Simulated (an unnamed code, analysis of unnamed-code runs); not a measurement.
**C (Fd-3m):V_C (0), patterns of moments**

Aim: which arrangement of moments on the neighbours of V_C in C (Fd-3m) lies lowest at charge 0? Model: a cell of 64 host atoms with 1 C taken out, one relaxed structure.

Method: plane-wave PAW DFT, r2SCAN; single point of a defect supercell from a chosen pattern of moments, total moment held, in the unnamed code.

## (1) The starting structure

The cell holds 63 atoms: 63 C. Its edges and angles: a = 7.121 Å, b = 7.121 Å, c = 7.121 Å, α = 90.0°, β = 90.0°, γ = 90.0°. It derives from C (space group Fd-3m). Nearest the centre at fractional (0.500, 0.500, 0.500): C38 at 1.65 Å, C23 at 1.68 Å, C16 at 1.68 Å, C60 at 1.68 Å, C34 at 2.49 Å, C51 at 2.49 Å, C44 at 2.49 Å, C28 at 2.50 Å.

The cell's shortest repeat is 7.1 Å.

## (2) The first start

Dangling bonds can carry their moments parallel or opposed, and an SCF tends to stay where it starts, so several patterns are tried without symmetry.

Starting moments of +1, −1 or 0 μB sit on C38, C23, C16 and C60; their sum is held.

signs.q0_M2.r2scan.0/input.yaml

```yaml
crystal:
  lattice:
    - [7.1205178, 0.0, 0.0]
    - [0.0, 7.1205178, 0.0]
    - [0.0, 0.0, 7.1205178]
  atoms:
    - { symbol: C, position: [0.00065723155, -0.0002013019, 0.00010145737] }
    - { symbol: C, position: [0.0007076313, 0.25019386292, 0.25049615859] }
    - { symbol: C, position: [0.25080242072, 0.0003960778, 0.25012758463] }
    - { symbol: C, position: [0.25080714588, 0.24981524312, 0.00068834044] }
    - { symbol: C, position: [0.12593093756, 0.12479830999, 0.12509346913] }
    - { symbol: C, position: [0.1262877623, 0.37555257368, 0.37583917242] }
    - { symbol: C, position: [0.3756975156, 0.12509456883, 0.37605925482] }
    - { symbol: C, position: [0.37568911306, 0.37574576295, 0.12537309139] }
    - { symbol: C, position: [0.00015411739, 0.00027751126, 0.50056141846] }
    - { symbol: C, position: [7.153167e-05, 0.2498076847, 0.74994402519] }
    - { symbol: C, position: [0.25076220354, -0.00088910049, 0.74999573488] }
    - { symbol: C, position: [0.25077964325, 0.25008526748, 0.50139099551] }
    - { symbol: C, position: [0.12446705816, 0.12323913698, 0.62499634032] }
    - { symbol: C, position: [0.12521972679, 0.37389347172, 0.87553234851] }
    - { symbol: C, position: [0.37574315894, 0.12323775738, 0.87628557209] }
    - { symbol: C, position: [0.36533951146, 0.36176531409, 0.63541140341], spin: 0.0 }
    - { symbol: C, position: [0.00015673539, 0.50023664144, 0.00059981678] }
    - { symbol: C, position: [6.567408e-05, 0.74964629167, 0.25011379112] }
    - { symbol: C, position: [0.25075775029, 0.50110042198, 0.25035690436] }
    - { symbol: C, position: [0.25075261924, 0.74970725744, -0.00059306613] }
    - { symbol: C, position: [0.12446162244, 0.62471358284, 0.12353860229] }
    - { symbol: C, position: [0.12522010561, 0.87523273671, 0.37417775568] }
    - { symbol: C, position: [0.3654129915, 0.63502055382, 0.36207546164], spin: 1.0 }
    - { symbol: C, position: [0.37573305311, 0.87598243401, 0.12356416929] }
    - { symbol: C, position: [0.00066910548, 0.4999250667, 0.50021467313] }
    - { symbol: C, position: [0.00134558016, 0.74969892468, 0.75000045925] }
    - { symbol: C, position: [0.25218080411, 0.49958719561, 0.74857834706] }
    - { symbol: C, position: [0.25220183075, 0.74825689873, 0.49989204825] }
    - { symbol: C, position: [0.1267274428, 0.62398525926, 0.62427655844] }
    - { symbol: C, position: [0.12626727211, 0.87419836461, 0.87449280974] }
    - { symbol: C, position: [0.37648689562, 0.62398176904, 0.87403033442] }
    - { symbol: C, position: [0.37648176217, 0.87371897535, 0.62426824642] }
    - { symbol: C, position: [0.50017944618, 0.00029008878, 0.00060071258] }
    - { symbol: C, position: [0.49950523271, 0.25294011032, 0.25324296824] }
    - { symbol: C, position: [0.75024725087, -0.00026758622, 0.25049915918] }
    - { symbol: C, position: [0.75025549465, 0.25019518102, 5.22777e-05] }
    - { symbol: C, position: [0.62667691575, 0.12407206492, 0.12438031595] }
    - { symbol: C, position: [0.63434066014, 0.36616958334, 0.36642937004], spin: 1.0 }
    - { symbol: C, position: [0.87636840215, 0.12407240073, 0.3740747174] }
    - { symbol: C, position: [0.87637925154, 0.37378397733, 0.1243865829] }
    - { symbol: C, position: [0.50054125579, -0.00019439741, 0.50021904461] }
    - { symbol: C, position: [0.49935609393, 0.2500874319, 0.74997036535] }
    - { symbol: C, position: [0.7506363446, 0.00039862742, 0.74995540658] }
    - { symbol: C, position: [0.74753374829, 0.25292544135, 0.50124346088] }
    - { symbol: C, position: [0.62468941624, 0.1250961416, 0.62506956853] }
    - { symbol: C, position: [0.62490949631, 0.37554876243, 0.87447607484] }
    - { symbol: C, position: [0.87566954363, 0.12478836564, 0.87483029368] }
    - { symbol: C, position: [0.87538946504, 0.37573934013, 0.6250776981] }
    - { symbol: C, position: [0.50054296509, 0.49992486451, 9.030993e-05] }
    - { symbol: C, position: [0.49934222063, 0.74968724595, 0.25037901018] }
    - { symbol: C, position: [0.74754361642, 0.5009405322, 0.25321191665] }
    - { symbol: C, position: [0.75063442661, 0.74964320436, 0.00068940803] }
    - { symbol: C, position: [0.62470265598, 0.62477529185, 0.12538533262] }
    - { symbol: C, position: [0.62489910519, 0.87417465819, 0.37585812748] }
    - { symbol: C, position: [0.87538329831, 0.62478186524, 0.37604752655] }
    - { symbol: C, position: [0.8756716664, 0.87453539285, 0.12508730801] }
    - { symbol: C, position: [0.50085837004, 0.74824439234, 0.74854437929] }
    - { symbol: C, position: [0.75039119227, 0.50109646872, 0.74999350474] }
    - { symbol: C, position: [0.75037569555, 0.74968855411, 0.50141837056] }
    - { symbol: C, position: [0.63866536976, 0.63499274446, 0.63531281202], spin: 0.0 }
    - { symbol: C, position: [0.62657424358, 0.87522469886, 0.87553149612] }
    - { symbol: C, position: [0.87720926896, 0.62472077397, 0.87628415824] }
    - { symbol: C, position: [0.87719214627, 0.87598701554, 0.6250221021] }
  host:
    repeats: [2, 2, 2]
    atoms:
      - { symbol: C, position: [0.0, 0.0, 0.0] }
      - { symbol: C, position: [0.0, 0.5, 0.5] }
      # ... 6 more atoms of the perfect host
  symmetry: { detect: false }
basis:
  ecutwfc: 500
  xc_grid: 2
hamiltonian:
  xc: r2scan
kpoints:
  mp_grid: { grid: [1, 1, 1] }
magnetization:
  spin_polarized: true
  initial_magnetization: 2
  spin_locking: { lock_magnetization: hard }
scf:
  occupations: { method: fermi_dirac, width: 0.01 }
  max_iter: 80
  lower_state_search: "off"
output:
  forces: true
```

Launch:

```console
$ dft run input.yaml --threads 4 --pin off --max-ram 8478MiB --backend cpu --events-out ev --progress --plain --runs-dir out
```

Numbers of over 12 decimals in the logs are rounded to 6 here.

Log:

```text
[... repeated set-up lines and file paths are left out, and long positions are rounded to six places ...]
Warning: This run holds its total moment fixed (magnetization.spin_locking.lock_magnetization: hard) and mixes its density by anderson or broyden (scf.mixing.algorithm, typed or taken by auto). [...]
Engine: dft, aarch64-unknown-linux-gnu
Pseudopotentials: kind: paw
Pseudopotential: C, paw, valence charge 4, recommended cutoff 500 eV (meta_gga), C.paw
Functional definition: r2SCAN
  parameter k0 = 0.174
  parameter k1 = 0.065
  parameter a1 = 4.9479
  exchange = r2scan_x(k0 = k0, k1 = k1, a1 = a1)
  correlation = r2scan_c
Crystal: 63 atoms, lattice volume = 361.023 Å³
Basis set: ecut = 500 eV, 9093 PW (Γ), exchange–correlation on 108×108×108 points (8 copies of the dense FFT grid, shifted against one another)
Bands: 190, of which v1, the nominal top of the filled ones, is band 126 counted from 1 (125 counted from 0)
Symmetry: 1 space group operations
k-points: 1
Non-local potential: C, projectors of the file, l = 0: 2, l = 1: 2, l = 2: 1
PAW form: soft (Blöchl's): semilocal exchange-correlation on the pseudo side does not see the compensation charge
PAW frozen core: C, regenerated for the run's functional (the file was generated under x = pbe(κ = 0.804, μ = 0.219515), c = pbe(β = 0.066725))
PAW one-centre angular grid: C, 302 points (default); XC on 239 of its mesh's 2573 points in the sphere
Initial density: superposition of atomic densities (chi_scale 0.1, normalization cell)
Starting moments: Σ|m| = 2 μB on 2 of 63 sites
Initial wavefunctions: pseudopotential atomic-orbital guess
Functional: x = r2scan, c = r2scan; τ floored in thin density (d = 2e-4 eV/Å³)
SCF iter   1: F=—  HF=-15841.458934 eV  |F-HF|=—  |Δ(HF+E_count)|=         —  Δρ=7.01e-2 (↑6.99e-2 ↓7.01e-2)  dr2=4.88e1  dr2_τ=3.86e0  dr2_m=3.24e-1  M=2.000 μB ∫|m|=2.205 μB  β_m=1.20  ethr=3.10e-3  ⟨swp⟩=6.0  Hψ=1703  notcnv=0  defer=48
preconditioner: auto → Resta (q_TF=auto, 2.570 Å⁻¹)  ε∞=3.9  [insulator: Δε(μ)=0.164 eV  Ē_g=18.271 eV  σ=0.010 eV  W_gap=1.00  n_scr=92 (ndim 8)  ℏωp=31.0 eV  f_vac=0.000  D(μ)=0.06/eV (n_scr^D=0)  ε∞_Penn≈3.9]
spin=Collinear: Resta preconditioning applied to the charge; magnetization (m = ρ↑ − ρ↓) channel mixes plain (no charge-response kernel on spin).
SCF iter   2: F=—  HF=-15839.356081 eV  |F-HF|=—  |Δ(HF+E_count)|=    2.10e0  Δρ=5.10e-2 (↑5.09e-2 ↓5.10e-2)  dr2=2.64e1  dr2_τ=1.36e-1  dr2_m=8.13e-3  M=2.000 μB ∫|m|=2.413 μB  β_m=1.20  ethr=3.10e-3  ⟨swp⟩=2.5  Hψ=669  notcnv=0  defer=112  κ⁻¹=1.0e0(r=1)
SCF iter   3: F=—  HF=-15836.848704 eV  |F-HF|=—  |Δ(HF+E_count)|=    2.51e0  Δρ=2.21e-2 (↑2.21e-2 ↓2.20e-2)  dr2=5.19e0  dr2_τ=2.77e-2  dr2_m=1.55e-2  M=2.000 μB ∫|m|=2.555 μB  β_m=1.20  ethr=3.10e-3  ⟨swp⟩=2.5  Hψ=450  notcnv=0  defer=112  κ⁻¹=2.1e-1(r=2)
SCF iter   4: F=—  HF=-15836.181948 eV  |F-HF|=—  |Δ(HF+E_count)|=   6.67e-1  Δρ=1.48e-2 (↑1.48e-2 ↓4.63e-3)  dr2=1.34e0  dr2_τ=2.02e-2  dr2_m=1.52e-1  M=2.000 μB ∫|m|=2.615 μB  β_m=1.20  ethr=2.06e-3  ⟨swp⟩=3.0  Hψ=706  notcnv=0  defer=112  κ⁻¹=1.9e-2(r=3)
SCF iter   5: F=—  HF=-15836.083744 eV  |F-HF|=—  |Δ(HF+E_count)|=   9.82e-2  Δρ=9.41e-3 (↑9.41e-3 ↓5.19e-3)  dr2=5.76e-1  dr2_τ=9.36e-3  dr2_m=5.30e-2  M=2.000 μB ∫|m|=2.565 μB  β_m=1.20  ethr=5.33e-4  ⟨swp⟩=2.0  Hψ=318  notcnv=0  defer=112  κ⁻¹=1.2e-3(r=4)
SCF iter   6: F=—  HF=-15836.148353 eV  |F-HF|=—  |Δ(HF+E_count)|=   6.46e-2  Δρ=8.85e-3 (↑8.85e-3 ↓4.29e-3)  dr2=4.35e-1  dr2_τ=8.59e-3  dr2_m=5.82e-2  M=2.000 μB ∫|m|=2.614 μB  β_m=1.20  ethr=2.29e-4  ⟨swp⟩=2.5  Hψ=497  notcnv=0  defer=112  κ⁻¹=5.3e-4(r=5)
SCF iter   7: F=—  HF=-15836.192340 eV  |F-HF|=—  |Δ(HF+E_count)|=   4.40e-2  Δρ=1.53e-2 (↑1.53e-2 ↓2.92e-3)  dr2=1.15e0  dr2_τ=2.85e-2  dr2_m=2.22e-1  M=2.000 μB ∫|m|=3.233 μB  β_m=1.20  ethr=1.73e-4  ⟨swp⟩=3.5  Hψ=647  notcnv=0  defer=112  κ⁻¹=1.8e-4(r=6)
[...]
SCF iter  19: F=—  HF=-15836.465272 eV  |F-HF|=—  |Δ(HF+E_count)|=   5.76e-4  Δρ=1.54e-4 (↑1.49e-4 ↓1.54e-4)  dr2=1.50e-4  dr2_τ=2.32e-6  dr2_m=6.02e-6  M=2.000 μB ∫|m|=2.919 μB  β_m=1.20  ethr=2.09e-7  ⟨swp⟩=3.0  Hψ=525  notcnv=0  defer=112  κ⁻¹=4.5e-5(r=8)
SCF iter  20: F=—  HF=-15836.465493 eV  |F-HF|=—  |Δ(HF+E_count)|=   2.21e-4  Δρ=7.11e-5 (↑7.11e-5 ↓6.93e-5)  dr2=3.20e-5  dr2_τ=5.04e-7  dr2_m=2.82e-6  M=2.000 μB ∫|m|=2.918 μB  β_m=1.20  ethr=5.97e-8  ⟨swp⟩=3.0  Hψ=530  notcnv=0  defer=112  κ⁻¹=2.1e-5(r=8)
SCF iter  21: F=—  HF=-15836.465520 eV  |F-HF|=—  |Δ(HF+E_count)|=   2.67e-5  Δρ=3.60e-5 (↑3.60e-5 ↓3.36e-5)  dr2=7.65e-6  dr2_τ=1.63e-7  dr2_m=8.33e-7  M=2.000 μB ∫|m|=2.917 μB  β_m=1.20  ethr=1.27e-8  ⟨swp⟩=2.5  Hψ=622  notcnv=0  defer=112  κ⁻¹=7.2e-6(r=8)
SCF iter  22: F=—  HF=-15836.465536 eV  |F-HF|=—  |Δ(HF+E_count)|=   1.60e-5  Δρ=1.31e-5 (↑1.31e-5 ↓1.29e-5)  dr2=1.40e-6  dr2_τ=2.33e-8  dr2_m=6.34e-8  M=2.000 μB ∫|m|=2.915 μB  β_m=1.20  ethr=3.03e-9  ⟨swp⟩=3.0  Hψ=530  notcnv=0  defer=112  κ⁻¹=1.9e-6(r=8)
SCF iter  23: F=—  HF=-15836.465537 eV  |F-HF|=—  |Δ(HF+E_count)|=   1.22e-6  Δρ=6.40e-6 (↑6.28e-6 ↓6.40e-6)  dr2=3.28e-7  dr2_τ=3.64e-9  dr2_m=5.55e-9  M=2.000 μB ∫|m|=2.915 μB  β_m=1.20  ethr=5.57e-10  ⟨swp⟩=3.0  Hψ=522  notcnv=0  defer=112  κ⁻¹=1.0e-6(r=8)
iter 24 did not close the SCF: its close was put off for a magnetic moment that had not settled (scf_convergence_deferred on its scf_iter line)
SCF iter  24: F=-15836.465538 eV  HF=-15836.465538 eV  |F-HF|=1.38e-7  |Δ(HF+E_count)|=   6.24e-7  Δρ=2.91e-6 (↑2.91e-6 ↓2.91e-6)  dr2=5.31e-8  dr2_τ=7.79e-10  dr2_m=3.52e-9  M=2.000 μB ∫|m|=2.914 μB  β_m=1.20  ethr=3.97e-11  ⟨swp⟩=2.0  Hψ=1160  notcnv=0  κ⁻¹=3.5e-6(r=8)
SCF iter  25: F=-15836.465538 eV  HF=-15836.465538 eV  |F-HF|=1.76e-8  |Δ(HF+E_count)|=   1.39e-7  Δρ=1.57e-6 (↑1.57e-6 ↓1.42e-6)  dr2=1.58e-8  dr2_τ=2.30e-10  dr2_m=8.06e-10  M=2.000 μB ∫|m|=2.914 μB  ethr=2.11e-11  ⟨swp⟩=1.5  Hψ=915  notcnv=0
SCF 1 converged in 25 iterations: F = -15836.465538 eV  dr2 = 1.58e-8
[...]
this state was not tested for a lower state beside it, because the mixer in use, unlike msr1, does not test its closes by its own steps (another_mixer; see scf.mixing.algorithm and scf.lower_state_search)
SCF converged after 25 iterations
Magnetization: 2.0000 μB (127.0000 up, 125.0000 down)
Absolute magnetization: 2.9154 μB (∫|ρ↑−ρ↓|, with the PAW one-centre terms)
Spin contamination: 0.1165 ħ² per cell (⟨S²⟩ above its minimum at these occupations)
Per-site moments (μB) at R_I (Å): [(0.000749811, 0.636324), (-0.00351429, 0.634300), (-0.00366985, 0.634753), [... 60 left out ...]
Free energy (F): -15836.465538 eV
Harris-Foulkes:  -15836.465538 eV  (|F-HF|=1.76e-8)
Internal energy: -15836.465538 eV  (E = F + TS)
E sigma→0 (E₀):  -15836.465538 eV
Fermi energy:    14.610644 (↑ 14.610644, ↓ 13.860449) eV
--- Per-component energies (eV) ---
  E_band       = 913.218417
  E_kinetic    = 5825.291716
  E_local      = -4088.146690  (includes V_loc(G=0)·N_el)
  E_nonlocal   = 1657.854028
  E_hartree    = 943.802743
  E_xc         = -3019.019588
  E_vxc        = -4171.255414  (∫ρ·V_xc dr)
  E_paw        = -6348.581698  (= ΣΔE_a)
  E_vpaw       = -418.380984  (= ΣTr[D̂ρ^β])
  E_aug_tail   = 0.000267  (compensation charges beyond the density's cutoff)
  E_vtau       = 220.248991  (kinetic-family band-sum trace: ∫τ·v_τ [+ j·A + Jᵃ·Aᵃ] dr)
  E_ewald      = -10806.105571
  E_core_change = -1.560745  (= ΣΔE_core)
  E_smearing   = -0.000000  (= −TS)
  E_closure    = 0.000000  (closes the sum)
  Σ components = -15836.465538   (vs F -15836.465538, Δ=0.00e0)
--- Forces (eV/Å), atoms counted from 1 ---
  atom   1  C     -0.01409458    -0.10677953    -0.10858840
  atom   2  C     -0.01870555    -0.12623391    -0.12567814
  [... 13 atoms left out ...]
  atom  16  C     -0.07516063     0.69132611     0.74494524
  [... 6 atoms left out ...]
  atom  23  C     -0.08846060     0.75983837     0.69400724
  [... 3 atoms left out ...]
  atom  27  C     -0.16722851    -0.58795729    -0.00907143
  atom  28  C     -0.16688493    -0.01084530    -0.59548707
  [... 5 atoms left out ...]
  atom  34  C     -0.16785590    -0.25822775    -0.26272889
  [... 3 atoms left out ...]
  atom  38  C      0.79306619     0.27318715     0.28496270
  [... 5 atoms left out ...]
  atom  44  C      0.30688045    -0.45052976    -0.58538044
  [... 6 atoms left out ...]
  atom  51  C      0.30648423    -0.57836320    -0.45037843
  [... 5 atoms left out ...]
  atom  57  C     -0.12768017    -0.45755662    -0.45652778
  [... 2 atoms left out ...]
  atom  60  C     -0.35218712     0.13436340     0.13289424
  [... 3 atoms left out ...]
  max |Σ_I F_I| component: 8.83e-3 eV/Å
```

Run time: 25 s. Hardware: 4 threads of Arm Neoverse V1, shared host; peak memory 0.93 GiB; 99 s of CPU time.

In the SCF lines HF is the Harris–Foulkes energy and dr2 the Hartree energy of the density residual, in eV; the loop may stop once dr2 is under the threshold and the program's other checks hold. Hψ counts applications of the Hamiltonian.

The largest force, 1.03 eV/Å, shows that the atoms would still move at this level, mesh and basis.

## (3) All starts

The runs differ in the starting moments and the total held.

```
functional      start  total (μB)  E = F + TS over the lowest (eV)    C38    C23    C16    C60  ∫|m| (μB)
    r2SCAN    1 1 0 0           2                            0.152   0.25   0.31   0.31  -0.07       2.92
    r2SCAN  1 -1 1 -1           0                            0.020   0.23  -0.26   0.28  -0.26       3.12
    r2SCAN  1 -1 -1 1           0                            0.021   0.23  -0.26  -0.26   0.28       3.12
    r2SCAN   1 -1 1 1           2                            0.152   0.25  -0.07   0.31   0.31       2.92
    r2SCAN   0 1 0 -1           0                            0.204   0.00   0.32   0.00  -0.32       2.06
    r2SCAN    0 1 1 0           2                            0.000  -0.08   0.30   0.30   0.30       2.96
    r2SCAN   -1 1 1 1           2                            0.000  -0.08   0.30   0.30   0.30       2.96
    r2SCAN   0 0 1 -1           0                            0.203   0.00   0.00   0.32  -0.32       2.06
```

## (4) Results

| Property | Result |
| --- | --- |
| lowest total moment (r2SCAN) | 2 μB |
| next total moment (r2SCAN) | 0 μB, 0.020 eV higher |

Under r2SCAN the 8 starts end in 4 distinct energies; a total of 2 μB lies lowest, 0.020 eV under 0 μB. A zero total with opposed moments is a broken-symmetry state, not a pure singlet. In the lowest state the spheres of these neighbours hold 0.82 of the 2 μB, so most of the spin lies outside them or farther off. All runs stand on the structure relaxed at a total moment of 2 μB, which favours that state; relaxing each could change the order of states within some tenths of an eV. Keep in mind: sampling at the zone centre alone can move energies of charged and open-shell states by tenths of an eV or more in cells of this size; the images are only 7.1 Å apart; r2SCAN makes the gap too small and tends to spread out bound carriers; force components of up to 0.79 eV/Å remain in a run at the final settings.

[Logs are printed without paths, hosts, clocks, repeated set-up lines and the standing remarks that a program may print on its own settings, such as how far it seeks lower states.]

[Hosts, paths, dates, database ids (printed as entryN), source tags and the programs' standing remarks are cut or masked in the printed files.]

[For some hosts the program warned that the k-mesh of the response run may be too coarse for force constants and the static dielectric constant; such warnings are not shown here.]
